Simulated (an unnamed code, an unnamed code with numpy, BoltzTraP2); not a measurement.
# Strain and the band edges of LiCuBr2 (invented, alpha-NaFeO2 type)

Aim: how do the band edges of LiCuBr2 (invented, alpha-NaFeO2 type) move and split under small strains? The cell was relaxed beforehand at this level; its volume lies 5.7 % under that of the starting entry.

Calculated with the unnamed code; DFT PBEsol, scalar-relativistic, plane waves, PAW.

Most raw output is cut from this account.

## Step 1: Set-up

The structure is trigonal, space group R-3m (No. 166). The conventional cell has a = 3.802 Å, b = 3.802 Å, c = 18.287 Å, α = 90.00°, β = 90.00°, γ = 120.00°. Nearest to Li lie 6 Br at 2.71 Å. Nearest to Cu lie 6 Br at 2.64 Å. Nearest to Br lie 3 Cu at 2.64 Å and 3 Li at 2.71 Å. Farther neighbours and most contacts between anions are not listed.

## Step 2: Tighter thresholds

The runs that follow take small differences, which need a base closer to rest than an ordinary relaxation gives.

input.yaml

```yaml
crystal:
  lattice:
    - [1.9008310394, 1.0974454737, 6.0955497282]
    - [-1.9008310394, 1.0974454737, 6.0955497282]
    - [0.0, -2.1948904631, 6.0955498154]
  atoms:
    - { symbol: Li, position: [1.0, 0.0, 0.0] }
    - { symbol: Cu, position: [0.5, 0.5, 0.5] }
    - { symbol: Br, position: [0.2466387649, 0.2466387649, 0.2466387649] }
    - { symbol: Br, position: [0.7533612351, 0.7533612351, 0.7533612351] }
kpoints:
  mp_grid: { grid: [9, 9, 9] }
hamiltonian:
  xc: pbesol
scf:
  occupations: { method: fixed }
output:
  forces: true
  stress: true
  eigenvalues: true
relax:
  adjacent_minimum: "off"
  f_tol: 0.001
  max_steps: 60
  cell: { stress_tol: 0.01 }
```

Launch:

```sh
> dft run input.yaml --threads 2 --pin off --max-ram 5120MiB --backend cpu --events-out ev --progress --plain --runs-dir out
```

The job ended after 23 s (2 threads of Arm Neoverse N1, shared host; peak memory 0.44 GiB).

Little changed from the start: no atom moved by 0.005 Å and no cell edge by 0.1 %.

This step gave:

```yaml
free_energy: -12267.8677 eV
pressure: 4.05e-4 GPa
energy_per_atom: -3066.9669 eV
volume_per_atom: 19.07 Å³
vbm_k: 0, 0.4444, 0.4444
cbm_k: 0, 0, 0
gap_on_the_ground_state_mesh: 1.697 eV
direct_gap_on_the_ground_state_mesh: 1.808 eV
```

## Step 3: Effective masses

Central differences along 13 directions give the curvature at each extremum. Two step lengths are used, which the caption names.

input.yaml

```yaml
crystal:
  lattice:
    - [1.9012719911, 1.0977000572, 6.0931018622]
    - [-1.9012719911, 1.0977000572, 6.0931018622]
    - [0.0, -2.1953996304, 6.0931019494]
  atoms:
    - { symbol: Li, position: [1.0, 0.0, 0.0] }
    - { symbol: Cu, position: [0.5, 0.5, 0.5] }
    - { symbol: Br, position: [0.2466310166, 0.2466310166, 0.2466310166] }
    - { symbol: Br, position: [0.7533689834, 0.7533689834, 0.7533689834] }
kpoints:
  mp_grid: { grid: [9, 9, 9] }
hamiltonian:
  xc: pbesol
scf:
  occupations: { method: gaussian, width: 0.01 }
  n_extra_bands: 10
output:
  eigenvalues: true
  eigenstates:
    kpoints:
      - [0.0, 0.0, 0.0]
      - [0.002420775, -0.002420775, 0.0]
      - [0.001397635, 0.001397635, -0.00279527]
      - [0.007757978, 0.007757978, 0.007757978]
      - [0.002700023, -0.000723469, -0.001976554]
      - [0.000723469, -0.002700023, 0.001976554]
      - [0.007197465, 0.003773973, 0.005485719]
      - [-0.003773973, -0.007197465, -0.005485719]
      [... 204 more points cut here ...]
checkpoint:
  read: start.run
  write: ck
  compress: false
  write_wavefunctions: false
  write_every: 100000
```

Elapsed: 19 s, on 2 threads; peak memory 0.46 GiB; 37 s of CPU time.

Numbers from this step:

- gap: 1.680 eV
- least direct gap at the extrema: 1.808 eV

Principal masses from central differences at 0.008 and 0.03 1/Å; none where several bands meet, where no mass tensor could be fitted or where the gap at the point is too small for a parabola; further search points (duplicates, points on the flank of a listed extremum, points without a mass tensor) are left out. Band extrema:

| band | point | k1 | k2 | k3 | valleys in the zone | degeneracy | E - E_VBM (eV) | direct gap there (eV) | m1 (m_e) | m2 (m_e) | m3 (m_e) | DOS mass of one valley (m_e) | conductivity mass (m_e) | non-parabolicity (1/eV) |
| --- | --- | --- | --- | --- | --- | --- | --- | --- | --- | --- | --- | --- | --- | --- |
| conduction | Γ | 0 | 0 | 0 | 1 | 1 | 1.68 | 1.808 | 0.262 | 0.263 | 0.263 | 0.263 | 0.263 | - |
| conduction | F | 0 | -0.5 | -0.5 | 3 | 1 | 2.125 | 2.125 | 0.467 | 0.475 | 0.902 | 0.585 | 0.561 | - |
| valence | F | 0 | -0.5 | -0.5 | 3 | 1 | 0 | 2.125 | 0.548 | 1.74 | 4.32 | 1.6 | 1.14 | - |

The refined gap is 1.680 eV, 17 meV under the value on the ground-state mesh, which misses an extremum.

## Step 4: Strained cell: uniform, +0.5 %

Uniform scaling of the cell gives the volume potentials and the stiffness against it.

The cell differs from the one that the last finished run ended in (a 6.477 → 6.509 Å, b 6.477 → 6.509 Å, c 6.477 → 6.509 Å).

input.yaml

```yaml
crystal:
  lattice:
    - [1.9107783511, 1.1031885575, 6.1235673715]
    - [-1.9107783511, 1.1031885575, 6.1235673715]
    - [0.0, -2.2063766285, 6.1235674592]
  atoms:
    - { symbol: Li, position: [1.0, 0.0, 0.0] }
    - { symbol: Cu, position: [0.5, 0.5, 0.5] }
    - { symbol: Br, position: [0.2466310166, 0.2466310166, 0.2466310166] }
    - { symbol: Br, position: [0.7533689834, 0.7533689834, 0.7533689834] }
kpoints:
  mp_grid: { grid: [6, 6, 6] }
hamiltonian:
  xc: pbesol
scf:
  occupations: { method: gaussian, width: 0.01 }
  n_extra_bands: 7
output:
  forces: true
  stress: true
  eigenvalues: true
  eigenstates:
    kpoints:
      - [0.0, 0.0, 0.0]
      - [0.0, 0.5, 0.5]
      - [0.5, 0.0, 0.5]
      - [0.5, 0.5, 0.0]
      - [0.0, 0.5, 0.5]
      - [0.5, 0.0, 0.5]
      - [0.5, 0.5, 0.0]
  write_potential: true
  volumetric_format: npy
relax:
  adjacent_minimum: "off"
  f_tol: 0.002
  max_steps: 30
```

Run time: 13 s. Hardware: 2 threads; peak memory 0.39 GiB.

Relaxation path:

| step | energy less that of the first step (eV) | largest force component (eV/Å) |
| --- | --- | --- |
| 1 | 0.0000 | 0.0338 |
| 2 | -0.0002 | 0.0131 |
| 3 | -0.0002 | 0.0000 |
| 4 | -0.0002 | 0.0000 |

The run keeps the 12 symmetry operations that it works with, so distortions that break them were not tested.

The relaxed structure:

```xyz
4
Lattice="1.9108 1.1032 6.1236 -1.9108 1.1032 6.1236 0.0000 -2.2064 6.1236" Properties=species:S:1:pos:R:3 pbc="T T T"
Li    1.9108    1.1032    6.1236
Cu    0.0000    0.0000    9.1854
Br    0.0000    0.0000    4.5248
Br    0.0000    0.0000   13.8459
```

From the run's Fermi level; bands 1 to 18 are filled. Levels at the listed points:

| k1 | k2 | k3 | band 16 (eV) | band 17 (eV) | band 18 (eV) | band 19 (eV) | band 20 (eV) | band 21 (eV) |
| --- | --- | --- | --- | --- | --- | --- | --- | --- |
| 0 | 0 | 0 | -1.814 | -0.9272 | -0.9272 | 0.8116 | 2.359 | 4.983 |
| 0 | 0.5 | 0.5 | -1.702 | -0.8728 | -0.8116 | 1.313 | 2.474 | 4.524 |
| 0.5 | 0 | 0.5 | -1.702 | -0.8728 | -0.8116 | 1.313 | 2.474 | 4.524 |
| 0.5 | 0.5 | 0 | -1.702 | -0.8728 | -0.8116 | 1.313 | 2.474 | 4.524 |
| 0 | 0.5 | 0.5 | -1.702 | -0.8728 | -0.8116 | 1.313 | 2.474 | 4.524 |
| 0.5 | 0 | 0.5 | -1.702 | -0.8728 | -0.8116 | 1.313 | 2.474 | 4.524 |
| 0.5 | 0.5 | 0 | -1.702 | -0.8728 | -0.8116 | 1.313 | 2.474 | 4.524 |

The pressure is -0.60 GPa.

From the first step to the last the energy fell by 0.000 eV, and the largest move was 0.006 Å (Br4 and 1 other atom alike).

## Step 5: Strained cell: uniform, -0.5 %

The same strain reversed: the difference of the two runs gives the linear term.

The cell differs from the one that the last finished run ended in (a 6.509 → 6.444 Å, b 6.509 → 6.444 Å, c 6.509 → 6.444 Å).

Changes to input.yaml since step 4:

```diff
@@ -2,5 +2,5 @@
   lattice:
-    - [1.9107783511, 1.1031885575, 6.1235673715]
-    - [-1.9107783511, 1.1031885575, 6.1235673715]
-    - [0.0, -2.2063766285, 6.1235674592]
+    - [1.8917656312, 1.092211557, 6.0626363529]
+    - [-1.8917656312, 1.092211557, 6.0626363529]
+    - [0.0, -2.1844226322, 6.0626364397]
   atoms:
```

Wall time 11 s (2 threads); peak memory 0.38 GiB; 22 s of CPU time.

Relaxation path:

| step | energy less that of the first step (eV) | largest force component (eV/Å) |
| --- | --- | --- |
| 1 | 0.0000 | 0.0394 |
| 2 | -0.0002 | 0.0128 |
| 3 | -0.0002 | 0.0001 |

Forces are held to the 12 operations that the run works with; a distortion that breaks them can't arise in this run.

The relaxed structure:

```xyz
4
Lattice="1.8918 1.0922 6.0626 -1.8918 1.0922 6.0626 0.0000 -2.1844 6.0626" Properties=species:S:1:pos:R:3 pbc="T T T"
Li    1.8918    1.0922    6.0626
Cu    0.0000    0.0000    9.0940
Br    0.0000    0.0000    4.4920
Br    0.0000    0.0000   13.6959
```

From the run's Fermi level; bands 1 to 18 are filled. Levels at the listed points:

| k1 | k2 | k3 | band 16 (eV) | band 17 (eV) | band 18 (eV) | band 19 (eV) | band 20 (eV) | band 21 (eV) |
| --- | --- | --- | --- | --- | --- | --- | --- | --- |
| 0 | 0 | 0 | -1.942 | -1.01 | -1.01 | 0.8688 | 2.291 | 4.913 |
| 0 | 0.5 | 0.5 | -1.815 | -0.9457 | -0.8689 | 1.255 | 2.416 | 4.427 |
| 0.5 | 0 | 0.5 | -1.815 | -0.9457 | -0.8689 | 1.255 | 2.416 | 4.427 |
| 0.5 | 0.5 | 0 | -1.815 | -0.9457 | -0.8689 | 1.255 | 2.416 | 4.427 |
| 0 | 0.5 | 0.5 | -1.815 | -0.9457 | -0.8689 | 1.255 | 2.416 | 4.427 |
| 0.5 | 0 | 0.5 | -1.815 | -0.9457 | -0.8689 | 1.255 | 2.416 | 4.427 |
| 0.5 | 0.5 | 0 | -1.815 | -0.9457 | -0.8689 | 1.255 | 2.416 | 4.427 |

The pressure is 0.67 GPa.

## Step 6: Strained cell: along x, +0.5 %

A stretch along x gives the potentials and stresses for that axis.

Changes to input.yaml since step 5:

```diff
@@ -2,5 +2,5 @@
   lattice:
-    - [1.8917656312, 1.092211557, 6.0626363529]
-    - [-1.8917656312, 1.092211557, 6.0626363529]
-    - [0.0, -2.1844226322, 6.0626364397]
+    - [1.9107783511, 1.0977000572, 6.0931018622]
+    - [-1.9107783511, 1.0977000572, 6.0931018622]
+    - [0.0, -2.1953996304, 6.0931019494]
   atoms:
```

Elapsed: 27 s, on 2 threads; peak memory 0.42 GiB.

Step by step:

| step | energy less that of the first step (eV) | largest force component (eV/Å) |
| --- | --- | --- |
| 1 | 0.0000 | 0.0100 |
| 2 | 0.0000 | 0.0037 |
| 3 | 0.0000 | 0.0030 |
| 4 | 0.0000 | 0.0004 |

The run keeps the 4 symmetry operations that it works with, so distortions that break them were not tested.

Final coordinates:

```xyz
4
Lattice="1.9108 1.0977 6.0931 -1.9108 1.0977 6.0931 0.0000 -2.1954 6.0931" Properties=species:S:1:pos:R:3 pbc="T T T"
Li    1.9108    1.0977    6.0931
Cu    0.0000    0.0000    9.1397
Br    0.0000    0.0058    4.5065
Br    0.0000   -0.0058   13.7728
```

From the run's Fermi level; bands 1 to 18 are filled. Levels at the listed points:

| k1 | k2 | k3 | band 16 (eV) | band 17 (eV) | band 18 (eV) | band 19 (eV) | band 20 (eV) | band 21 (eV) |
| --- | --- | --- | --- | --- | --- | --- | --- | --- |
| 0 | 0 | 0 | -1.857 | -0.9656 | -0.9498 | 0.827 | 2.323 | 4.913 |
| 0 | 0.5 | 0.5 | -1.744 | -0.8955 | -0.8373 | 1.297 | 2.466 | 4.495 |
| 0.5 | 0 | 0.5 | -1.744 | -0.8955 | -0.8373 | 1.297 | 2.466 | 4.495 |
| 0.5 | 0.5 | 0 | -1.744 | -0.908 | -0.827 | 1.286 | 2.44 | 4.486 |
| 0 | 0.5 | 0.5 | -1.744 | -0.8955 | -0.8373 | 1.297 | 2.466 | 4.495 |
| 0.5 | 0 | 0.5 | -1.744 | -0.8955 | -0.8373 | 1.297 | 2.466 | 4.495 |
| 0.5 | 0.5 | 0 | -1.744 | -0.908 | -0.827 | 1.286 | 2.44 | 4.486 |

First to last step the energy falls by 0.000 eV; the largest move, 0.006 Å, is that of Br3 and 1 other atom alike.

## Step 7: Strained cell: along x, -0.5 %

The opposite sign, so that central differences cancel the even orders.

Changes to input.yaml since step 6:

```diff
@@ -2,4 +2,4 @@
   lattice:
-    - [1.9107783511, 1.0977000572, 6.0931018622]
-    - [-1.9107783511, 1.0977000572, 6.0931018622]
+    - [1.8917656312, 1.0977000572, 6.0931018622]
+    - [-1.8917656312, 1.0977000572, 6.0931018622]
     - [0.0, -2.1953996304, 6.0931019494]
```

It took 33 s on 2 threads; peak memory 0.42 GiB; 65 s of CPU time.

The steps of the relaxation:

| step | energy less that of the first step (eV) | largest force component (eV/Å) |
| --- | --- | --- |
| 1 | 0.0000 | 0.0133 |
| 2 | 0.0000 | 0.0045 |
| 3 | 0.0000 | 0.0028 |
| 4 | 0.0000 | 0.0022 |
| 5 | 0.0000 | 0.0003 |

Forces are held to the 4 operations that the run works with; a distortion that breaks them can't arise in this run.

The relaxed structure:

```xyz
4
Lattice="1.8918 1.0977 6.0931 -1.8918 1.0977 6.0931 0.0000 -2.1954 6.0931" Properties=species:S:1:pos:R:3 pbc="T T T"
Li    1.8918    1.0977    6.0931
Cu    0.0000    0.0000    9.1397
Br    0.0000   -0.0049    4.5105
Br    0.0000    0.0049   13.7688
```

From the run's Fermi level; bands 1 to 18 are filled. Levels at the listed points:

| k1 | k2 | k3 | band 16 (eV) | band 17 (eV) | band 18 (eV) | band 19 (eV) | band 20 (eV) | band 21 (eV) |
| --- | --- | --- | --- | --- | --- | --- | --- | --- |
| 0 | 0 | 0 | -1.903 | -0.9921 | -0.9767 | 0.8469 | 2.322 | 4.922 |
| 0 | 0.5 | 0.5 | -1.777 | -0.9291 | -0.8469 | 1.267 | 2.42 | 4.452 |
| 0.5 | 0 | 0.5 | -1.777 | -0.9291 | -0.8469 | 1.267 | 2.42 | 4.452 |
| 0.5 | 0.5 | 0 | -1.777 | -0.9158 | -0.8585 | 1.278 | 2.446 | 4.462 |
| 0 | 0.5 | 0.5 | -1.777 | -0.9291 | -0.8469 | 1.267 | 2.42 | 4.452 |
| 0.5 | 0 | 0.5 | -1.777 | -0.9291 | -0.8469 | 1.267 | 2.42 | 4.452 |
| 0.5 | 0.5 | 0 | -1.777 | -0.9158 | -0.8585 | 1.278 | 2.446 | 4.462 |

## Step 8: Strained cell: along z, +0.5 %

A stretch along z gives the potentials and stresses for that axis.

The cell differs from the one that the last finished run ended in (a 6.474 → 6.505 Å, b 6.474 → 6.505 Å, c 6.477 → 6.505 Å).

Changes to input.yaml since step 7:

```diff
@@ -2,5 +2,5 @@
   lattice:
-    - [1.8917656312, 1.0977000572, 6.0931018622]
-    - [-1.8917656312, 1.0977000572, 6.0931018622]
-    - [0.0, -2.1953996304, 6.0931019494]
+    - [1.9012719911, 1.0977000572, 6.1235673715]
+    - [-1.9012719911, 1.0977000572, 6.1235673715]
+    - [0.0, -2.1953996304, 6.1235674592]
   atoms:
```

Wall time 11 s (2 threads); peak memory 0.38 GiB.

From the run's Fermi level; bands 1 to 18 are filled. Levels at the listed points:

| k1 | k2 | k3 | band 16 (eV) | band 17 (eV) | band 18 (eV) | band 19 (eV) | band 20 (eV) | band 21 (eV) |
| --- | --- | --- | --- | --- | --- | --- | --- | --- |
| 0 | 0 | 0 | -1.86 | -0.9547 | -0.9547 | 0.8294 | 2.357 | 4.991 |
| 0 | 0.5 | 0.5 | -1.736 | -0.8988 | -0.8294 | 1.29 | 2.445 | 4.487 |
| 0.5 | 0 | 0.5 | -1.736 | -0.8988 | -0.8294 | 1.29 | 2.445 | 4.487 |
| 0.5 | 0.5 | 0 | -1.736 | -0.8988 | -0.8294 | 1.29 | 2.445 | 4.487 |
| 0 | 0.5 | 0.5 | -1.736 | -0.8988 | -0.8294 | 1.29 | 2.445 | 4.487 |
| 0.5 | 0 | 0.5 | -1.736 | -0.8988 | -0.8294 | 1.29 | 2.445 | 4.487 |
| 0.5 | 0.5 | 0 | -1.736 | -0.8988 | -0.8294 | 1.29 | 2.445 | 4.487 |

## Step 9: Strained cell: along z, -0.5 %

The cell differs from the one that the last finished run ended in (a 6.505 → 6.448 Å, b 6.505 → 6.448 Å, c 6.505 → 6.448 Å, α 34.0 → 34.3°, β 34.0 → 34.3°, γ 34.0 → 34.3°).

Changes to input.yaml since step 8:

```diff
@@ -2,5 +2,5 @@
   lattice:
-    - [1.9012719911, 1.0977000572, 6.1235673715]
-    - [-1.9012719911, 1.0977000572, 6.1235673715]
-    - [0.0, -2.1953996304, 6.1235674592]
+    - [1.9012719911, 1.0977000572, 6.0626363529]
+    - [-1.9012719911, 1.0977000572, 6.0626363529]
+    - [0.0, -2.1953996304, 6.0626364397]
   atoms:
```

Run time: 11 s. Hardware: 2 threads; peak memory 0.39 GiB; 21 s of CPU time.

From the run's Fermi level; bands 1 to 18 are filled. Levels at the listed points:

| k1 | k2 | k3 | band 16 (eV) | band 17 (eV) | band 18 (eV) | band 19 (eV) | band 20 (eV) | band 21 (eV) |
| --- | --- | --- | --- | --- | --- | --- | --- | --- |
| 0 | 0 | 0 | -1.894 | -0.9813 | -0.9813 | 0.8499 | 2.294 | 4.907 |
| 0 | 0.5 | 0.5 | -1.779 | -0.9183 | -0.85 | 1.28 | 2.447 | 4.466 |
| 0.5 | 0 | 0.5 | -1.779 | -0.9183 | -0.85 | 1.28 | 2.447 | 4.466 |
| 0.5 | 0.5 | 0 | -1.779 | -0.9183 | -0.85 | 1.28 | 2.447 | 4.466 |
| 0 | 0.5 | 0.5 | -1.779 | -0.9183 | -0.85 | 1.28 | 2.447 | 4.466 |
| 0.5 | 0 | 0.5 | -1.779 | -0.9183 | -0.85 | 1.28 | 2.447 | 4.466 |
| 0.5 | 0.5 | 0 | -1.779 | -0.9183 | -0.85 | 1.28 | 2.447 | 4.466 |

## Step 10: Deformation potentials

Levels of different cells share no zero. Differences between bands need none; single edges are taken against a deep semicore band.

This step: DFT PBEsol, scalar-relativistic, plane waves, PAW (unnamed code with numpy post-processing).

This step gave:

| Property | Result |
| --- | --- |
| modulus for uniform scaling (Voigt) | 42.2 GPa |
| conduction volume potential | -5.961 eV, from the deepest semicore band |
| valence volume potential | -2.142 eV, from the deepest semicore band |
| longitudinal constants | 64.2, 64.2, 63.2 GPa, along x, y and z of the run's Cartesian frame, ions relaxed |
| bulk modulus | 42.1 GPa |
| volume deformation potential of the gap | -3.819 eV, dE_gap/dlnV |

Central differences at +-0.005; hydro per unit volume strain; mean over a degenerate set; potential at the nuclei: smooth potential under a Gaussian of 0.2 Å, mean over atoms; neither reference gives absolute potentials; axial rows are left out, since a level close to the edge can cross it under strain. Deformation, by row:

| strain | band | point | kx (Å⁻¹) | ky (Å⁻¹) | kz (Å⁻¹) | dE/d(strain), from the electrostatic potential at the nuclei (eV) | the same from the deepest semicore band (eV) | lowest branch less the mean (eV) | highest branch less the mean (eV) |
| --- | --- | --- | --- | --- | --- | --- | --- | --- | --- |
| hydro | conduction | Γ | 0 | 0 | 0 | - | -5.961 | - | - |
| hydro | conduction | F | 0.826 | 0.477 | -0.344 | - | -2.108 | - | - |
| hydro | valence | F | 0.826 | 0.477 | -0.344 | - | -2.142 | - | - |

One per cent more volume, by uniform scaling, moves the gap of 1.68 eV by -38 meV.

## Step 11: Results

```yaml
modulus_for_uniform_scaling_voigt: 42.2 GPa
conduction_volume_potential: -5.961 eV, from the deepest semicore band
valence_volume_potential: -2.142 eV, from the deepest semicore band
longitudinal_constants: 64.2, 64.2, 63.2 GPa, along x, y and z of the run's Cartesian frame, ions relaxed
bulk_modulus: 42.1 GPa
volume_deformation_potential_of_the_gap: -3.819 eV, dE_gap/dlnV
```

What this shows: The gap changes by -3.82 eV per unit of uniform volume strain; no pressure coefficient is given, since the simple scheme used here fails for monoclinic and triclinic cells, for very soft cells and where levels near the edge can cross. Uniform shrinking of the cell opens the gap. Differences between bands need no reference. Shifts of a single edge depend on the reference, and the one used here is not absolute. Spin–orbit coupling is left out, which can shift and split bands of the heavier elements. The structure was built on a prototype and is not known to exist; its stability against other structures was not tested.

[Launcher and loader lines and one remark on files are left out of these logs.]

[Logs are printed without paths, hosts, clocks, repeated set-up lines and the standing remarks that a program may print on its own settings, such as how far it seeks lower states.]

[Hosts, paths, dates, database ids (printed as entryN), source tags and the programs' standing remarks are cut or masked in the printed files.]
